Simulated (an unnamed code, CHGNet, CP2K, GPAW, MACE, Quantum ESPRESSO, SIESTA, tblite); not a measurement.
## Running random packing of Na45P55 (at. %) (65 atoms) with CP2K

Aim: run random packing of Na45P55 (at. %) (65 atoms) in CP2K and see how near its forces come to a plane-wave reference.

Program: CP2K 2026.2. Level of theory: the method is named at each step. Results are calculated unless marked as measured.

**1. Set-up**

The cell holds 65 atoms: 29 Na and 36 P. Its edges and angles: a = 11.120 Å, b = 11.120 Å, c = 11.120 Å, α = 90.0°, β = 90.0°, γ = 90.0°. 65 atoms (29 Na, 36 P) packed at random in a cube at 2.15 g/cm³ and pushed apart as soft spheres; a start for melting by ab initio MD, not an equilibrated structure. Then every atom was moved at random, 0.05 Å r.m.s. a Cartesian component.

The yardstick, on the same geometry:

| Item | Value |
| --- | --- |
| method | Kohn-Sham DFT, PBE, SSSP efficiency 1.3.0 pseudopotentials, plane waves (Quantum ESPRESSO 7.5); sssp-pbe-1.3.0-efficiency, cutoffs 45/360 Ry, Γ point |
| r.m.s. force component | 0.7847 eV/Å |
| longest force | 2.947 eV/Å |
| pressure | 3.152 GPa |
| time | 2.7 min on 4 MPI ranks of Arm Neoverse V1, shared host |
| CPU time | 11 min |

**2. PBE, DZVP-MOLOPT-SR, 1200/50 Ry, diagonalisation**

Method: Kohn-Sham DFT, PBE, GTH-PBE pseudopotentials, Gaussian and plane waves, DZVP-MOLOPT-SR-GTH, diagonalisation.

Input file input.inp:

```
&GLOBAL
  PROJECT cell
  RUN_TYPE ENERGY_FORCE
  PRINT_LEVEL LOW
&END GLOBAL
&FORCE_EVAL
  METHOD QS
  STRESS_TENSOR ANALYTICAL
  &DFT
    BASIS_SET_FILE_NAME BASIS_MOLOPT
    POTENTIAL_FILE_NAME GTH_POTENTIALS
    &MGRID
      CUTOFF 1200
      REL_CUTOFF 50
      NGRIDS 5
    &END MGRID
    &QS
      EPS_DEFAULT 1.0E-12
    &END QS
    &SCF
      SCF_GUESS ATOMIC
      EPS_SCF 5.0E-06
      MAX_SCF 200
      ADDED_MOS 38
      &DIAGONALIZATION
        ALGORITHM STANDARD
      &END DIAGONALIZATION
      &SMEAR ON
        METHOD FERMI_DIRAC
        ELECTRONIC_TEMPERATURE [K] 580
      &END SMEAR
      &MIXING
        METHOD BROYDEN_MIXING
        ALPHA 0.15
        NBROYDEN 12
      &END MIXING
      &PRINT
        &RESTART OFF
        &END RESTART
      &END PRINT
    &END SCF
    &XC
      &XC_FUNCTIONAL PBE
      &END XC_FUNCTIONAL
    &END XC
    &PRINT
      &MULLIKEN ON
      &END MULLIKEN
      &HIRSHFELD ON
        SHAPE_FUNCTION DENSITY
      &END HIRSHFELD
      &MO ON
        EIGENVALUES T
        OCCUPATION_NUMBERS T
        MO_INDEX_RANGE 210 233
        &EACH
          QS_SCF 0
        &END EACH
        ADD_LAST NUMERIC
      &END MO
    &END PRINT
  &END DFT
  &SUBSYS
    &CELL
      A 11.11950 0.00000 0.00000
      B 0.00000 11.11950 0.00000
      C 0.00000 0.00000 11.11950
    &END CELL
    &COORD
      SCALED
      Na 0.96906 0.77913 0.04266
      Na 0.43205 0.02577 0.61207
      Na 0.94372 0.06404 0.03190
      Na 0.21000 0.99836 0.19498
      Na 0.55331 0.74467 0.19161
      Na 0.72098 0.30797 0.97953
      Na 0.88706 0.31675 0.76432
      Na 0.41064 0.31145 0.18423
      Na 0.10424 0.81824 0.38423
      Na 0.12942 0.12751 0.74139
      Na 0.19847 0.06438 0.45646
      Na 0.81160 0.17016 0.22307
      Na 0.36733 0.89733 0.37189
      Na 0.47864 0.34497 0.94716
      Na 0.72024 0.02050 0.49861
      Na 0.03969 0.18165 0.31123
      Na 0.96241 0.00999 0.46180
      Na 0.32168 0.96007 0.96869
      Na 0.36469 0.67531 0.46691
      Na 0.59276 0.80266 0.48413
      Na 0.02725 0.58369 0.33366
      Na 0.52565 0.50157 0.52012
      Na 0.13162 0.89288 0.62761
      Na 0.30817 0.77484 0.14613
      Na 0.90357 0.93248 0.23611
      Na 0.84641 0.68478 0.84761
      Na 0.13082 0.84981 0.87191
      Na 0.70230 0.01762 0.04071
      Na 0.64071 0.35623 0.27545
      P 0.49710 0.81905 0.89907
      P 0.21104 0.24158 0.93765
      P 0.46091 0.07671 0.22810
      P 0.49484 0.70516 0.66194
      P 0.69809 0.29491 0.50096
      P 0.66373 0.54327 0.80537
      P 0.90516 0.90970 0.85656
      P 0.75495 0.11255 0.78570
      P 0.70632 0.78551 0.01155
      P 0.96774 0.32444 0.52666
      P 0.43258 0.10699 0.83941
      P 0.30555 0.22107 0.61219
      P 0.77029 0.71342 0.34410
      P 0.26781 0.40511 0.86169
      P 0.17931 0.21896 0.12940
      P 0.74419 0.51309 0.59038
      P 0.91819 0.38081 0.27642
      P 0.44397 0.45939 0.74962
      P 0.33310 0.85436 0.75838
      P 0.46251 0.18653 0.45015
      P 0.26210 0.41676 0.58566
      P 0.74019 0.56272 0.22225
      P 0.67134 0.92521 0.29838
      P 0.36656 0.48821 0.33972
      P 0.12232 0.50045 0.05756
      P 0.93160 0.01226 0.70023
      P 0.59414 0.18410 0.62840
[... 5 atom lines left out ...]
      P 0.89963 0.56093 0.07844
      P 0.48798 0.51561 0.13212
      P 0.15473 0.57954 0.54617
      P 0.20507 0.40721 0.23649
    &END COORD
    &KIND Na
      BASIS_SET DZVP-MOLOPT-SR-GTH-q9
      POTENTIAL GTH-PBE-q9
    &END KIND
    &KIND P
      BASIS_SET DZVP-MOLOPT-SR-GTH-q5
      POTENTIAL GTH-PBE-q5
    &END KIND
  &END SUBSYS
  &PRINT
    &FORCES ON
    &END FORCES
    &STRESS_TENSOR ON
    &END STRESS_TENSOR
  &END PRINT
&END FORCE_EVAL
```

Launch:

```sh
$ OMP_NUM_THREADS=1 cp2k.psmp -i input.inp > output.txt
```

Numbers of over 12 decimals in the logs are rounded to 6 here.

Output:

```text
CP2K| version string:                                       CP2K version 2026.2
 CP2K| Input file name                                                 input.inp
 GLOBAL| Basis set file name                                        BASIS_MOLOPT
 GLOBAL| Potential file name                                      GTH_POTENTIALS
 GLOBAL| Run type                                                   ENERGY_FORCE
 GLOBAL| Total number of message passing processes                             1
 GLOBAL| Number of threads for this process                                    1
 TOTAL NUMBERS AND MAXIMUM NUMBERS
  Total number of            - Atomic kinds:                                   2
                             - Atoms:                                         65
                             - Shell sets:                                    65
                             - Shells:                                       325
                             - Primitive Cartesian functions:                347
                             - Cartesian basis functions:                    765
                             - Spherical basis functions:                    729
  Maximum angular momentum of- Orbital basis functions:                        2
                             - Local part of the GTH pseudopotential:          2
                             - Non-local part of the GTH pseudopotential:      2
 SCF PARAMETERS         Density guess:                                    ATOMIC
                        max_scf:                                             200
                        eps_scf:                                        5.00E-06
                        added MOs                                        38    0
                        Mixing method:                            BROYDEN_MIXING
                                                charge density mixing in g-space
                        Smear method:                                FERMI_DIRAC
                        Electronic temperature [K]:                        580.0
                        Electronic temperature [a.u.]:                  1.84E-03
                        Accuracy threshold:                             1.00E-10
 Extrapolation method: initial_guess
 Number of electrons:                                                        441
 Number of occupied orbitals:                                                221
 Number of molecular orbitals:                                               259
 Number of orbital functions:                                                729
 Number of independent orbital functions:                                    729
 SCF WAVEFUNCTION OPTIMIZATION
  Step     Update method      Convergence         Total energy    Change
     1 NoMix/Diag. 0.15E+00     0.93897945     -1627.9728701542 -1.63E+03
     2 Broy./Diag. 0.15E+00     0.24663052     -1610.0364455449  1.79E+01
     3 Broy./Diag. 0.15E+00     0.34072024     -1614.9366358719 -4.90E+00
     4 Broy./Diag. 0.15E+00     0.20636691     -1618.7473568697 -3.81E+00
[...]
19 Broy./Diag. 0.15E+00     0.00000538     -1622.9150952679  4.44E-06
    20 Broy./Diag. 0.15E+00     0.00000204     -1622.9150582383  3.70E-05
  *** SCF run converged in    20 steps ***
  Electronic density on regular grids:       -440.9999999998        0.0000000002
  Core density on regular grids:              440.9999999997       -0.0000000003
  Total charge density on r-space grids:       -0.0000000001
  Total charge density g-space grids:          -0.0000000001
  Overlap energy of the core charge distribution:               1.32978e-09
  Self energy of the core charge distribution:              -4271.767992
  Core Hamiltonian energy:                                   1124.415969
  Hartree energy:                                            1793.197428
  Exchange-correlation energy:                               -268.745616
  Electronic entropic energy:                                  -0.014847
  Fermi energy:                                                 0.161540
  Total energy:                                             -1622.915058
  Total energy (extrapolated to T->0):                      -1622.907635
 MO| EIGENVALUES AND OCCUPATION NUMBERS
 MO|
 MO|  Index      Eigenvalue [a.u.]        Eigenvalue [eV]             Occupation
 MO|    210               0.136107               3.703647               1.999998
 MO|    211               0.139134               3.786016               1.999990
 MO|    212               0.142281               3.871655               1.999944
[...]
MO|    232               0.191866               5.220933               0.000000
 MO|    233               0.193095               5.254379               0.000000
 MO| Sum:                                                             441.000000
 MO| E(Fermi):            0.161540 a.u.          4.395719 eV
 !-----------------------------------------------------------------------------!
                     Mulliken Population Analysis
 #  Atom  Element  Kind  Atomic population                           Net charge
       1     Na       1          8.667337                              0.332663
       2     Na       1          8.807402                              0.192598
       3     Na       1          8.800915                              0.199085
[...]
64     P        2          5.199995                             -0.199995
      65     P        2          5.080700                             -0.080700
 # Total charge                            441.000000                  0.000000
 !-----------------------------------------------------------------------------!
 !-----------------------------------------------------------------------------!
                           Hirshfeld Charges
  #Atom  Element  Kind  Ref Charge     Population                    Net charge
      1       Na     1       9.000          8.885                         0.115
      2       Na     1       9.000          8.878                         0.122
      3       Na     1       9.000          8.899                         0.101
[...]
64       P      2       5.000          5.084                        -0.084
     65       P      2       5.000          5.039                        -0.039
  Total Charge                                                           -0.000
 !-----------------------------------------------------------------------------!
 ENERGY| Total FORCE_EVAL ( QS ) energy [hartree]          -1622.914949
 FORCES| Atomic forces [hartree/bohr]
 FORCES|   Atom     x               y               z               |f|
 FORCES|      1  1.27034178E-02 -3.52327960E-03  1.01798686E-02   1.66559313E-02
 FORCES|      2  4.04691645E-03 -3.85784611E-02  1.28303254E-02   4.08569754E-02
 FORCES|      3  2.08162986E-02  8.85801693E-03 -9.94455368E-03   2.47118777E-02
[...]
FORCES|     64 -1.04355126E-02 -1.97201721E-03  2.28705799E-02   2.52161100E-02
 FORCES|     65 -2.09815652E-02  7.56196111E-03 -4.17960241E-03   2.26909324E-02
 FORCES| Sum     1.63849909E-02  2.09300178E-04 -3.40816392E-03
 FORCES| Total atomic force                                       1.67370043E-02
 STRESS| Analytical stress tensor [bar]
 STRESS|                        x                   y                   z
 STRESS|      x        3.08256150827E+04   5.65028661448E+03  -3.41623875363E+03
 STRESS|      y        5.65028661448E+03   4.06742849714E+04  -5.87457412258E+03
 STRESS|      z       -3.41623875363E+03  -5.87457412258E+03   2.99828908606E+04
 STRESS| 1/3 Trace                                             3.38275969716E+04
```

Banners, paths, timers and routine set-up lines are dropped from the logs unmarked, and long logs keep their key lines alone; longer cuts are marked.

Against the reference:

| Property | Result |
| --- | --- |
| r.m.s. force component | 0.7985 eV/Å |
| r.m.s. difference of force components | 107.7 meV/Å |
| longest difference of force vectors | 373.1 meV/Å |
| force difference over r.m.s. force | 13.72 % |
| slope of forces against the reference's | 1.008 |
| correlation of force components | 0.9909 |
| pressure | 3.383 GPa |
| pressure difference | 0.2305 GPa |

Length of the force difference by element (eV/Å):

| element | atoms | mean | most |
| --- | --- | --- | --- |
| Na | 29 | 0.26 | 0.37 |
| P | 36 | 0.061 | 0.10 |

The surroundings of P61, picked at random, nearest first, numbered as they follow in the input and with coordinates relative to it.

| atom | x | y | z | distance (Å) | Hirshfeld charge (e) | Fx | Fy | Fz (eV/Å) |
| --- | --- | --- | --- | --- | --- | --- | --- | --- |
| P61 | 0.00 | 0.00 | 0.00 | 0.00 | -0.06 | 0.19 | 1.34 | -0.95 |
| P60 | 0.97 | 1.89 | -0.22 | 2.13 | -0.05 | -0.30 | -1.71 | -0.83 |
| Na7 | -0.99 | -2.22 | 0.39 | 2.46 | 0.14 | -0.23 | -0.55 | 0.07 |
| Na26 | -1.45 | 1.87 | 1.32 | 2.71 | 0.10 | -0.55 | -0.80 | -0.41 |
| P64 | 1.98 | 0.70 | -2.03 | 2.92 | -0.08 | -0.54 | -0.10 | 1.18 |
| P45 | -2.58 | -0.04 | -1.54 | 3.01 | -0.02 | 0.82 | -0.55 | 2.06 |
| P39 | -0.10 | -2.13 | -2.25 | 3.10 | -0.10 | -1.25 | 0.06 | -1.33 |
| P35 | -3.48 | 0.30 | 0.85 | 3.59 | -0.07 | -0.85 | -1.24 | -2.21 |
| P50 | 3.18 | -1.11 | -1.59 | 3.72 | -0.01 | 0.70 | 0.24 | 0.00 |
| P59 | -0.97 | 3.46 | -1.08 | 3.75 | -0.08 | 0.13 | 0.34 | -0.41 |
| P43 | 3.24 | -1.24 | 1.48 | 3.77 | -0.04 | -0.61 | 1.87 | -0.74 |

Forces lie 14 % from the reference's.

The difference per atom is largest on Na (0.26 eV/Å on average, against 0.061 on P). The forces add up to 0.86 eV/Å instead of zero, usually a sign of too coarse a grid.

**3. PBE, DZVP-MOLOPT-SR, 420/50 Ry, diagonalisation**

Method: Kohn-Sham DFT, PBE, GTH-PBE pseudopotentials, Gaussian and plane waves, DZVP-MOLOPT-SR-GTH, diagonalisation.

input.inp, as its differences from that of step 2:

```diff
@@ -12,5 +12,4 @@
     &MGRID
-      CUTOFF 1200
+      CUTOFF 420
       REL_CUTOFF 50
-      NGRIDS 5
     &END MGRID
@@ -69,4 +68,27 @@
     &COORD
-      SCALED
-[... 65 atom lines left out: the same atoms as in the first run ...]
+      Na 10.77546 8.66354 0.47436
+      Na 4.80418 0.28655 6.80591
+      Na 10.49369 0.71209 0.35471
+      Na 2.33509 11.10126 2.16808
+      Na 6.15253 8.28036 2.13061
+      Na 8.01694 3.42447 10.89188
+      Na 9.86366 3.52210 8.49886
+      Na 4.56611 3.46317 2.04855
+      Na 1.15910 9.09842 4.27245
+      Na 1.43909 1.41785 8.24389
+      Na 2.20689 0.71587 5.07561
+      Na 9.02459 1.89209 2.48043
+      Na 4.08453 9.97786 4.13523
+      Na 5.32224 3.83589 10.53195
+      Na 8.00871 0.22795 5.54429
+      Na 0.44133 2.01986 3.46072
+      Na 10.70152 0.11108 5.13499
+      Na 3.57692 10.67550 10.77135
+      Na 4.05517 7.50911 5.19181
+      Na 6.59119 8.92518 5.38328
+[... 41 atom lines left out ...]
+      P 10.00344 6.23726 0.87221
+      P 5.42609 5.73333 1.46911
+      P 1.72052 6.44420 6.07314
+      P 2.28028 4.52797 2.62965
     &END COORD
```

Launch:

```sh
$ OMP_NUM_THREADS=2 cp2k.psmp -i input.inp > output.txt
```

Output:

```text
CP2K| version string:                                       CP2K version 2026.2
 CP2K| Input file name                                                 input.inp
 GLOBAL| Basis set file name                                        BASIS_MOLOPT
 GLOBAL| Potential file name                                      GTH_POTENTIALS
[... lines left out ...]
 Number of electrons:                                                        441
[... lines left out ...]
  Step     Update method    Convergence         Total energy    Change
[... lines left out ...]
  *** SCF run converged in    20 steps ***
[... lines left out ...]
  Fermi energy:                                                 0.161016
  Total energy:                                             -1622.993636
  Total energy (extrapolated to T->0):                      -1622.986219
[... lines left out ...]
 MO| E(Fermi):            0.161016 a.u.          4.381468 eV
[... lines left out ...]
 ENERGY| Total FORCE_EVAL ( QS ) energy [hartree]          -1622.993530
[... lines left out ...]
 FORCES|      1  2.81782070E-02 -2.81393509E-03  1.91614308E-02   3.41919583E-02
 FORCES|      2 -9.54200989E-05 -1.47617699E-02  5.44380311E-03   1.57338472E-02
 FORCES|      3  1.56973851E-02  1.31076203E-02  1.31158645E-02   2.42949277E-02
[...]
FORCES|     64 -1.08291776E-02 -2.03747862E-03  2.24580026E-02   2.50156808E-02
 FORCES|     65 -2.09593821E-02  7.69583444E-03 -4.05792588E-03   2.26933543E-02
 FORCES| Sum     8.76971329E-02  3.75432237E-02  8.51292757E-02
 FORCES| Total atomic force                                       1.27856460E-01
 STRESS| Analytical stress tensor [bar]
 STRESS|                        x                   y                   z
 STRESS|      x        3.28561763850E+04   5.74517436985E+03  -3.52517779018E+03
 STRESS|      y        5.74517436985E+03   4.42427112547E+04  -5.94251494886E+03
 STRESS|      z       -3.52517779018E+03  -5.94251494886E+03   3.19725770202E+04
 STRESS| 1/3 Trace                                             3.63571548866E+04
```

Numbers from this run, and their distance from the reference:

```
r.m.s. force component                          : 0.8637 eV/Å
r.m.s. difference of force components           : 424.2 meV/Å
longest difference of force vectors             : 1593 meV/Å
force difference over r.m.s. force              : 54.06 %
slope of forces against the reference's         : 0.9596
correlation of force components                 : 0.8737
pressure                                        : 3.636 GPa
pressure difference                             : 0.4834 GPa
energy less the same-level run's                : -32.9 meV/atom
r.m.s. force difference from the same-level run : 443 meV/Å
```

This is a coarse setting, run to see what it loses.

Against the first run (14 %), the force difference from the reference is 54 %: the grid matters here.

The difference per atom is largest on Na (1.0 eV/Å on average, against 0.066 on P). The forces add up to 6.6 eV/Å instead of zero, usually a sign of too coarse a grid.

(Continued in part 2 of 2.)

[Also dropped from logs without a mark: logging warnings of Python, and SIESTA's first energy breakdown and zero terms.]

[Logs are printed without paths, hosts, clocks, repeated set-up lines and the standing remarks that a program may print on its own settings, such as how far it seeks lower states.]

[Hosts, paths, dates, database ids (printed as entryN), source tags and the programs' standing remarks are cut or masked in the printed files.]
